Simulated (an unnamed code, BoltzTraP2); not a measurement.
# Strain and the band edges of LiLuSe2 (invented, CuAu-ordered zincblende type)

What does a small strain do to the gap and valleys of LiLuSe2 (invented, CuAu-ordered zincblende type)? The cell was relaxed beforehand at this level; its volume lies 15.3 % under that of the starting entry.

Calculated with the unnamed code; DFT PBE, scalar-relativistic, plane waves, PAW.

### 1. Starting point

The structure is tetragonal, space group P-4m2 (No. 115). The conventional cell has a = 4.355 Å, b = 4.355 Å, c = 6.021 Å, α = 90.00°, β = 90.00°, γ = 90.00°. Nearest to Li lie 4 Se at 2.61 Å. Lu has 4 Se at 2.68 Å nearest. Se has 2 Li at 2.61 Å and 2 Lu at 2.68 Å nearest. Farther neighbours and most contacts between anions are not listed.

### 2. Tighter thresholds

The runs that follow take small differences, which need a base closer to rest than an ordinary relaxation gives.

input.yaml

```yaml
crystal:
  lattice:
    - [4.3548180524, 0.0, 0.0]
    - [0.0, 4.3548180524, 0.0]
    - [0.0, 0.0, 6.0208411233]
  atoms:
    - { symbol: Li, position: [0.0, 0.0, 0.0] }
    - { symbol: Lu, position: [0.5, 0.5, 0.5] }
    - { symbol: Se, position: [0.0, 0.5, 0.2396181937] }
    - { symbol: Se, position: [0.5, 0.0, 0.7603818063] }
kpoints:
  mp_grid: { grid: [6, 6, 4] }
hamiltonian:
  xc: pbe
scf:
  occupations: { method: fixed }
output:
  forces: true
  stress: true
  eigenvalues: true
relax:
  adjacent_minimum: "off"
  f_tol: 0.001
  max_steps: 60
  cell: { stress_tol: 0.01 }
```

Started as:

```bash
dft run input.yaml --threads 2 --pin off --max-ram 5120MiB --backend cpu --events-out ev --progress --plain --runs-dir out
```

Numbers of over 12 decimals in the logs are rounded to 6 here.

What it wrote:

```text
Engine: dft, aarch64-unknown-linux-gnu
Pseudopotentials: kind: paw
Pseudopotential: Li, paw, valence charge 3, recommended cutoff 420 eV (normal), Li.paw
Pseudopotential: Lu, paw, valence charge 25, recommended cutoff 420 eV (normal), Lu.paw
Pseudopotential: Se, paw, valence charge 16, recommended cutoff 420 eV (normal), Se.paw
Functional definition: PBE
  parameter kappa = 0.804
[...]
F+E_penalty+E_count = -25881.13458911 eV   max|allowed force component| = 5.923e-4 eV/Å   (the final SCF, on the basis selected at the relaxed cell)
  cell:  # Å, volume = 114.1819 Å³
    - [4.3548180524, 0.0, 0.0]
    - [0.0, 4.3548180524, 0.0]
    - [0.0, 0.0, 6.0208411233]
  atoms:
    - { symbol: Li, position: [0.0, 0.0, 0.0] }
    - { symbol: Lu, position: [0.500000, 0.500000, 0.500000] }
    - { symbol: Se, position: [0.0, 0.500000, 0.239618] }
    - { symbol: Se, position: [0.500000, 0.0, 0.760382] }
[key lines of the parts left out:]
SCF converged after 8 iterations
Free energy (F): -25881.134589 eV
Fermi energy:    4.952617 eV
P = ⅓ Tr σ = -0.0076 GPa (-0.076 kbar)
```

The job ended after 14 s (2 threads of Arm Neoverse V2, shared host; peak memory 0.42 GiB; 27 s of CPU time).

Little changed from the start: no atom moved by 0.005 Å and no cell edge by 0.1 %.

This step gave:

- free energy: -25881.1346 eV
- pressure: -0.007596 GPa
- energy per atom: -6470.2836 eV
- volume per atom: 28.55 Å³
- VBM k: 0, 0, -0.5
- CBM k: -0.5, -0.5, 0
- gap on the ground-state mesh: 2.949 eV
- direct gap on the ground-state mesh: 3.365 eV

### 3. Effective masses

The curvature is taken from levels at small steps around each extremum, in 13 directions and at two step lengths.

input.yaml, the sections that differ from step 2:

```yaml
scf:
  occupations: { method: gaussian, width: 0.01 }
  n_extra_bands: 10
output:
  eigenvalues: true
  eigenstates:
    kpoints:
      - [0.40074278, -0.5, 0.0]
      - [0.406287506, -0.5, 0.0]
      - [0.40074278, -0.494455273, 0.0]
      - [0.40074278, -0.5, 0.007665973]
      - [0.404663493, -0.496079286, 0.0]
      - [0.404663493, -0.503920714, 0.0]
      - [0.404663493, -0.5, 0.005420662]
      - [0.404663493, -0.5, -0.005420662]
      [... 204 more points cut here ...]
checkpoint:
  read: start.run
  write: ck
  compress: false
  write_wavefunctions: false
  write_every: 100000
# crystal, kpoints, hamiltonian: as in step 2
# relax: removed
```

What it wrote:

```text
Warning: checkpoint.read: basis.xc_grid differs: saved 2, current 1 (points along each axis for each point of the dense box; where the key is left out runs that use forces, runs that use the stress, dielectric runs by a finite field, finite-displacement phonons, runs of phonons.displacement_patterns under a GGA or a meta-GGA, phonons by method: dfpt, dielectric runs by the response, runs on support functions, runs on [...]
[...]
--- Band table (eV; the first three rows and the last of 30) ---
  k-point 0: bands = [... 26 lower, 3.9873, 4.3814, 4.7101, 4.7101, 8.0818, 8.3824, 8.8563, 9.5313, ... 6 higher]
  k-point 1: bands = [... 26 lower, 3.8877, 3.9828, 4.8416, 4.8416, 8.2063, 9.1147, 9.2167, 9.5418, ... 6 higher]
  k-point 2: bands = [... 26 lower, 3.8096, 3.8096, 4.9526, 4.9526, 8.4182, 9.5523, 9.6613, 10.0313, ... 6 higher]
  k-point 29: bands = [... 26 lower, 3.6042, 3.9255, 4.2190, 4.2190, 8.2774, 8.2774, 9.7074, 9.7392, ... 6 higher]
[key lines of the parts left out:]
SCF converged after 2 iterations
Free energy (F): -25881.134614 eV
Fermi energy:    6.426919 eV
```

Run time: 38 s. Hardware: 2 threads; peak memory 0.68 GiB.

This step gave:

```
energy per atom                 : -6470.2837 eV
gap                             : 2.926 eV
least direct gap at the extrema : 3.372 eV
```

Principal masses from central differences at 0.008 and 0.03 1/Å; none where several bands meet, where no mass tensor could be fitted or where the gap at the point is too small for a parabola. Band extrema:

| band | point | k1 | k2 | k3 | valleys in the zone | degeneracy | E - E_VBM (eV) | direct gap there (eV) | m1 (m_e) | m2 (m_e) | m3 (m_e) | DOS mass of one valley (m_e) | conductivity mass (m_e) | non-parabolicity (1/eV) |
| --- | --- | --- | --- | --- | --- | --- | --- | --- | --- | --- | --- | --- | --- | --- |
| conduction | (0.4,-0.5,0) | 0.4007 | -0.5 | 0 | 4 | 1 | 2.926 | 3.375 | 0.899 | 0.935 | 1.06 | 0.961 | 0.959 | - |
| conduction | Γ | 0 | 0 | 0 | 1 | 1 | 3.129 | 3.372 | - | - | - | - | - | - |
| valence | Z | 0 | 0 | -0.5 | 1 | 2 | 0 | 3.466 | - | - | - | - | - | - |
| valence | R | 0 | -0.5 | -0.5 | 2 | 1 | -0.1491 | 4.425 | - | - | - | - | - | - |

The refined gap is 2.926 eV, 23 meV under the value on the ground-state mesh, which misses an extremum. Spin–orbit coupling is left out, and with these heavy atoms it can move the edges and change the masses.

### 4. Strained cell: uniform, +0.5 %

Uniform scaling of the cell gives the volume potentials and the stiffness against it.

The cell differs from the one that the last finished run ended in (a 4.355 → 4.377 Å, b 4.355 → 4.377 Å, c 6.021 → 6.051 Å).

input.yaml

```yaml
crystal:
  lattice:
    - [4.3765921427, 0.0, 0.0]
    - [0.0, 4.3765921427, 0.0]
    - [0.0, 0.0, 6.0509453289]
  atoms:
    - { symbol: Li, position: [0.0, 0.0, 0.0] }
    - { symbol: Lu, position: [0.5, 0.5, 0.5] }
    - { symbol: Se, position: [0.0, 0.5, 0.2396181937] }
    - { symbol: Se, position: [0.5, 0.0, 0.7603818063] }
kpoints:
  mp_grid: { grid: [4, 4, 4] }
hamiltonian:
  xc: pbe
scf:
  occupations: { method: gaussian, width: 0.01 }
  n_extra_bands: 8
output:
  forces: true
  stress: true
  eigenvalues: true
  eigenstates:
    kpoints:
      - [-0.40074278, 0.5, 0.0]
      - [0.5, -0.40074278, 0.0]
      - [0.0, 0.0, 0.0]
      - [0.0, 0.0, 0.5]
  write_potential: true
  volumetric_format: npy
relax:
  adjacent_minimum: "off"
  f_tol: 0.002
  max_steps: 30
```

What it wrote:

```text
[...]
k-point 17: bands = [... 26 lower, 3.4777, 3.8146, 4.0905, 4.0905, 8.1277, 8.1277, 9.5255, 9.5441, ... 4 higher]
--- Relaxed structure (4 steps of the walk, 3 accepted, 0 SCFs on fresh bases) ---
  F+E_penalty+E_count = -25881.12952321 eV   max|allowed force component| = 1.139e-3 eV/Å
  atoms:
    - { symbol: Li, position: [0, 0.0, 0.0] }
    - { symbol: Lu, position: [0.5, 0.5, 0.5] }
    - { symbol: Se, position: [0, 0.5, 0.241565] }
    - { symbol: Se, position: [0.5, 0.0, 0.758435] }
[key lines of the parts left out:]
SCF converged after 3 iterations
Free energy (F): -25881.129523 eV
Fermi energy:    6.276033 eV
P = ⅓ Tr σ = -0.4455 GPa (-4.455 kbar)
```

The job ended after 15 s (2 threads; peak memory 0.4 GiB; 30 s of CPU time).

Relaxation path:

| step | energy less that of the first step (eV) | largest force component (eV/Å) |
| --- | --- | --- |
| 1 | 0.0000 | 0.0801 |
| 2 | 0.0012 | 0.1214 |
| 3 | -0.0009 | 0.0011 |
| 4 | -0.0009 | 0.0011 |

Relaxation step 2 was tried and not accepted.

The run keeps the 8 symmetry operations that it works with, so distortions that break them were not tested.

The atoms that moved most (Å):

| atom | dx | dy | dz | length |
| --- | --- | --- | --- | --- |
| Se3 | 0.000 | 0.000 | 0.012 | 0.012 |
| Se4 | 0.000 | 0.000 | -0.012 | 0.012 |

Final coordinates:

```
Li Lu Se
1.0
     4.37659    0.00000    0.00000
     0.00000    4.37659    0.00000
     0.00000    0.00000    6.05095
Li Lu Se
1 1 2
Cartesian
  0.0000 0.0000 0.0000
  2.1883 2.1883 3.0255
  0.0000 2.1883 1.4617
  2.1883 0.0000 4.5892
```

A gap read on the k-mesh alone can miss the band edges.

From the run's Fermi level; bands 1 to 30 are filled. Levels at the listed points:

| k1 | k2 | k3 | band 28 (eV) | band 29 (eV) | band 30 (eV) | band 31 (eV) | band 32 (eV) | band 33 (eV) |
| --- | --- | --- | --- | --- | --- | --- | --- | --- |
| -0.4007 | 0.5 | 0 | -2.118 | -2.1 | -1.908 | 1.459 | 1.594 | 2.753 |
| 0.5 | -0.4007 | 0 | -2.118 | -2.1 | -1.908 | 1.459 | 1.594 | 2.753 |
| 0 | 0 | 0 | -2.044 | -1.699 | -1.699 | 1.615 | 1.998 | 2.434 |
| 0 | 0 | 0.5 | -2.601 | -1.476 | -1.476 | 1.981 | 3.097 | 3.245 |

The pressure is -0.45 GPa.

### 5. Strained cell: uniform, -0.5 %

The opposite sign, so that central differences cancel the even orders.

The cell differs from the one that the last finished run ended in (a 4.377 → 4.333 Å, b 4.377 → 4.333 Å, c 6.051 → 5.991 Å).

Edit input.yaml of step 4 so:

```diff
@@ -2,5 +2,5 @@
   lattice:
-    - [4.3765921427, 0.0, 0.0]
-    - [0.0, 4.3765921427, 0.0]
-    - [0.0, 0.0, 6.0509453289]
+    - [4.3330439621, 0.0, 0.0]
+    - [0.0, 4.3330439621, 0.0]
+    - [0.0, 0.0, 5.9907369177]
   atoms:
```

What it wrote:

```text
[...]
Crystal: 4 atoms, lattice volume = 112.478 Å³
Basis set: ecut = 420 eV, 2197 PW (Γ), exchange–correlation on 60×60×90 points (8 copies of the dense FFT grid, shifted against one another)
Bands: 38, of which v1, the nominal top of the filled ones, is band 30 counted from 1 (29 counted from 0)
Symmetry: 8 space group operations
[...]
k-point 17: bands = [... 26 lower, 3.7352, 4.0415, 4.3522, 4.3522, 8.4319, 8.4319, 9.8949, 9.9403, ... 4 higher]
--- Relaxed structure (4 steps of the walk, 3 accepted, 0 SCFs on fresh bases) ---
  F+E_penalty+E_count = -25881.12946840 eV   max|allowed force component| = 9.609e-4 eV/Å
  atoms:
    - { symbol: Li, position: [0, 0.0, 0.0] }
    - { symbol: Lu, position: [0.5, 0.5, 0.5] }
    - { symbol: Se, position: [0, 0.5, 0.237708] }
    - { symbol: Se, position: [0.5, 0.0, 0.762292] }
[key lines of the parts left out:]
SCF converged after 4 iterations
Free energy (F): -25881.129468 eV
Fermi energy:    6.583349 eV
P = ⅓ Tr σ = 0.4784 GPa (4.784 kbar)
```

Run time: 15 s. Hardware: 2 threads; peak memory 0.39 GiB; 29 s of CPU time.

Relaxation path:

| step | energy less that of the first step (eV) | largest force component (eV/Å) |
| --- | --- | --- |
| 1 | 0.0000 | 0.0849 |
| 2 | 0.0008 | 0.1121 |
| 3 | -0.0010 | 0.0008 |
| 4 | -0.0010 | 0.0010 |

Relaxation step 2 was tried and not accepted.

Forces are held to the 8 operations that the run works with; a distortion that breaks them can't arise in this run.

The atoms that moved most (Å):

| atom | dx | dy | dz | length |
| --- | --- | --- | --- | --- |
| Se4 | 0.000 | 0.000 | 0.011 | 0.011 |
| Se3 | 0.000 | 0.000 | -0.011 | 0.011 |

Final coordinates:

```xyz
4
Lattice="4.3330 0.0000 0.0000 0.0000 4.3330 0.0000 0.0000 0.0000 5.9907" Properties=species:S:1:pos:R:3 pbc="T T T"
Li    0.0000    0.0000    0.0000
Lu    2.1665    2.1665    2.9954
Se    0.0000    2.1665    1.4240
Se    2.1665    0.0000    4.5667
```

From the run's Fermi level; bands 1 to 30 are filled. Levels at the listed points:

| k1 | k2 | k3 | band 28 (eV) | band 29 (eV) | band 30 (eV) | band 31 (eV) | band 32 (eV) | band 33 (eV) |
| --- | --- | --- | --- | --- | --- | --- | --- | --- |
| -0.4007 | 0.5 | 0 | -2.179 | -2.096 | -1.94 | 1.442 | 1.594 | 2.726 |
| 0.5 | -0.4007 | 0 | -2.179 | -2.096 | -1.94 | 1.442 | 1.594 | 2.726 |
| 0 | 0 | 0 | -2.048 | -1.735 | -1.735 | 1.695 | 1.912 | 2.424 |
| 0 | 0 | 0.5 | -2.635 | -1.472 | -1.472 | 1.999 | 3.153 | 3.224 |

The pressure is 0.48 GPa.

### 6. Strained cell: along x, +0.5 %

A stretch along x gives the potentials and stresses for that axis.

The cell differs from the one that the last finished run ended in (a 4.333 → 4.377 Å, b 4.333 → 4.355 Å, c 5.991 → 6.021 Å).

Edit input.yaml of step 5 so:

```diff
@@ -2,5 +2,5 @@
   lattice:
-    - [4.3330439621, 0.0, 0.0]
-    - [0.0, 4.3330439621, 0.0]
-    - [0.0, 0.0, 5.9907369177]
+    - [4.3765921427, 0.0, 0.0]
+    - [0.0, 4.3548180524, 0.0]
+    - [0.0, 0.0, 6.0208411233]
   atoms:
```

What it wrote:

```text
[...]
Crystal: 4 atoms, lattice volume = 114.753 Å³
Basis set: ecut = 420 eV, 2241 PW (Γ), exchange–correlation on 60×60×90 points (8 copies of the dense FFT grid, shifted against one another)
Bands: 38, of which v1, the nominal top of the filled ones, is band 30 counted from 1 (29 counted from 0)
Symmetry: 4 space group operations
[...]
k-point 26: bands = [... 26 lower, 3.5599, 3.8894, 4.1720, 4.1825, 8.2241, 8.2394, 9.6304, 9.6772, ... 4 higher]
--- Relaxed structure (4 steps of the walk, 3 accepted, 0 SCFs on fresh bases) ---
  F+E_penalty+E_count = -25881.13156959 eV   max|allowed force component| = 1.300e-3 eV/Å
  atoms:
    - { symbol: Li, position: [0.0, 0.0, -0.000499247] }
    - { symbol: Lu, position: [0.5, 0.5, 0.499479] }
    - { symbol: Se, position: [0.0, 0.5, 0.240703] }
    - { symbol: Se, position: [0.5, 0.0, 0.760317] }
[key lines of the parts left out:]
SCF converged after 6 iterations
Free energy (F): -25881.131570 eV
Fermi energy:    6.381629 eV
P = ⅓ Tr σ = -0.1612 GPa (-1.612 kbar)
```

Elapsed: 23 s, on 2 threads; peak memory 0.42 GiB; 46 s of CPU time.

The steps of the relaxation:

| step | energy less that of the first step (eV) | largest force component (eV/Å) |
| --- | --- | --- |
| 1 | 0.0000 | 0.0588 |
| 2 | 0.0004 | 0.1010 |
| 3 | -0.0003 | 0.0042 |
| 4 | -0.0003 | 0.0013 |

Relaxation step 2 was tried and not accepted.

Forces are held to the 4 operations that the run works with; a distortion that breaks them can't arise in this run.

The relaxed structure:

```xyz
4
Lattice="4.3766 0.0000 0.0000 0.0000 4.3548 0.0000 0.0000 0.0000 6.0208" Properties=species:S:1:pos:R:3 pbc="T T T"
Li    0.0000    0.0000   -0.0030
Lu    2.1883    2.1774    3.0073
Se    0.0000    2.1774    1.4492
Se    2.1883    0.0000    4.5777
```

From the run's Fermi level; bands 1 to 30 are filled. Levels at the listed points:

| k1 | k2 | k3 | band 28 (eV) | band 29 (eV) | band 30 (eV) | band 31 (eV) | band 32 (eV) | band 33 (eV) |
| --- | --- | --- | --- | --- | --- | --- | --- | --- |
| -0.4007 | 0.5 | 0 | -2.146 | -2.097 | -1.919 | 1.453 | 1.586 | 2.745 |
| 0.5 | -0.4007 | 0 | -2.132 | -2.109 | -1.917 | 1.444 | 1.591 | 2.747 |
| 0 | 0 | 0 | -2.046 | -1.735 | -1.702 | 1.634 | 1.965 | 2.431 |
| 0 | 0 | 0.5 | -2.608 | -1.497 | -1.468 | 1.984 | 3.106 | 3.248 |

### 7. Strained cell: along x, -0.5 %

The opposite sign, so that central differences cancel the even orders.

The cell differs from the one that the last finished run ended in (a 4.377 → 4.333 Å).

Edit input.yaml of step 6 so:

```diff
@@ -2,3 +2,3 @@
   lattice:
-    - [4.3765921427, 0.0, 0.0]
+    - [4.3330439621, 0.0, 0.0]
     - [0.0, 4.3548180524, 0.0]
```

What it wrote:

```text
[...]
Crystal: 4 atoms, lattice volume = 113.611 Å³
Basis set: ecut = 420 eV, 2221 PW (Γ), exchange–correlation on 60×60×90 points (8 copies of the dense FFT grid, shifted against one another)
Bands: 38, of which v1, the nominal top of the filled ones, is band 30 counted from 1 (29 counted from 0)
Symmetry: 4 space group operations
[...]
--- Relaxed structure (4 steps of the walk, 3 accepted, 0 SCFs on fresh bases) ---
  F+E_penalty+E_count = -25881.13147500 eV   max|allowed force component| = 1.467e-3 eV/Å
  atoms:
    - { symbol: Li, position: [0.0, 0.0, 0.000527395] }
    - { symbol: Lu, position: [0.5, 0.500000, 0.500511] }
    - { symbol: Se, position: [0.0, 0.500000, 0.238504] }
    - { symbol: Se, position: [0.5, 0.0, 0.760458] }
[key lines of the parts left out:]
SCF converged after 7 iterations
Free energy (F): -25881.131475 eV
Fermi energy:    6.488601 eV
P = ⅓ Tr σ = 0.1612 GPa (1.612 kbar)
```

It took 24 s on 2 threads; peak memory 0.42 GiB.

Step by step:

| step | energy less that of the first step (eV) | largest force component (eV/Å) |
| --- | --- | --- |
| 1 | 0.0000 | 0.0613 |
| 2 | 0.0003 | 0.0974 |
| 3 | -0.0003 | 0.0048 |
| 4 | -0.0003 | 0.0015 |

Relaxation step 2 was tried and not accepted.

The run keeps the 4 symmetry operations that it works with, so distortions that break them were not tested.

Final coordinates:

```
Li Lu Se
1.0
     4.33304    0.00000    0.00000
     0.00000    4.35482    0.00000
     0.00000    0.00000    6.02084
Li Lu Se
1 1 2
Direct
  0.00000 0.00000 0.00053
  0.50000 0.50000 0.50051
  0.00000 0.50000 0.23850
  0.50000 0.00000 0.76046
```

From the run's Fermi level; bands 1 to 30 are filled. Levels at the listed points:

| k1 | k2 | k3 | band 28 (eV) | band 29 (eV) | band 30 (eV) | band 31 (eV) | band 32 (eV) | band 33 (eV) |
| --- | --- | --- | --- | --- | --- | --- | --- | --- |
| -0.4007 | 0.5 | 0 | -2.164 | -2.116 | -1.942 | 1.436 | 1.589 | 2.72 |
| 0.5 | -0.4007 | 0 | -2.178 | -2.106 | -1.944 | 1.444 | 1.584 | 2.718 |
| 0 | 0 | 0 | -2.059 | -1.746 | -1.712 | 1.661 | 1.931 | 2.413 |
| 0 | 0 | 0.5 | -2.616 | -1.495 | -1.464 | 1.985 | 3.131 | 3.205 |

First to last step the energy falls by 0.000 eV; the largest move, 0.007 Å, is that of Se3.

### 8. Strained cell: along z, +0.5 %

A stretch along z gives the potentials and stresses for that axis.

The cell differs from the one that the last finished run ended in (a 4.333 → 4.355 Å, c 6.021 → 6.051 Å).

Edit input.yaml of step 7 so:

```diff
@@ -2,5 +2,5 @@
   lattice:
-    - [4.3330439621, 0.0, 0.0]
+    - [4.3548180524, 0.0, 0.0]
     - [0.0, 4.3548180524, 0.0]
-    - [0.0, 0.0, 6.0208411233]
+    - [0.0, 0.0, 6.0509453289]
   atoms:
```

What it wrote:

```text
[...]
Crystal: 4 atoms, lattice volume = 114.753 Å³
Basis set: ecut = 420 eV, 2253 PW (Γ), exchange–correlation on 60×60×90 points (8 copies of the dense FFT grid, shifted against one another)
Bands: 38, of which v1, the nominal top of the filled ones, is band 30 counted from 1 (29 counted from 0)
Symmetry: 8 space group operations
[...]
--- Relaxed structure (4 steps of the walk, 3 accepted, 0 SCFs on fresh bases) ---
  F+E_penalty+E_count = -25881.13160290 eV   max|allowed force component| = 2.617e-4 eV/Å
  atoms:
    - { symbol: Li, position: [0, 0.0, 0] }
    - { symbol: Lu, position: [0.500000, 0.500000, 0.500000] }
    - { symbol: Se, position: [0, 0.500000, 0.240398] }
    - { symbol: Se, position: [0.500000, 0.0, 0.759602] }
[key lines of the parts left out:]
SCF converged after 3 iterations
Free energy (F): -25881.131603 eV
Fermi energy:    6.381087 eV
P = ⅓ Tr σ = -0.1356 GPa (-1.356 kbar)
```

The job ended after 15 s (2 threads; peak memory 0.39 GiB; 28 s of CPU time).

From the run's Fermi level; bands 1 to 30 are filled. Levels at the listed points:

| k1 | k2 | k3 | band 28 (eV) | band 29 (eV) | band 30 (eV) | band 31 (eV) | band 32 (eV) | band 33 (eV) |
| --- | --- | --- | --- | --- | --- | --- | --- | --- |
| -0.4007 | 0.5 | 0 | -2.149 | -2.11 | -1.933 | 1.451 | 1.593 | 2.727 |
| 0.5 | -0.4007 | 0 | -2.149 | -2.11 | -1.933 | 1.451 | 1.593 | 2.727 |
| 0 | 0 | 0 | -2.057 | -1.709 | -1.709 | 1.643 | 1.965 | 2.417 |
| 0 | 0 | 0.5 | -2.608 | -1.472 | -1.472 | 1.984 | 3.122 | 3.204 |

[end of part 1 of 2]

[Launcher and loader lines and one remark on files are left out of these logs.]

[Logs are printed without paths, hosts, clocks, repeated set-up lines and the standing remarks that a program may print on its own settings, such as how far it seeks lower states.]

[Hosts, paths, dates, database ids (printed as entryN), source tags and the programs' standing remarks are cut or masked in the printed files.]
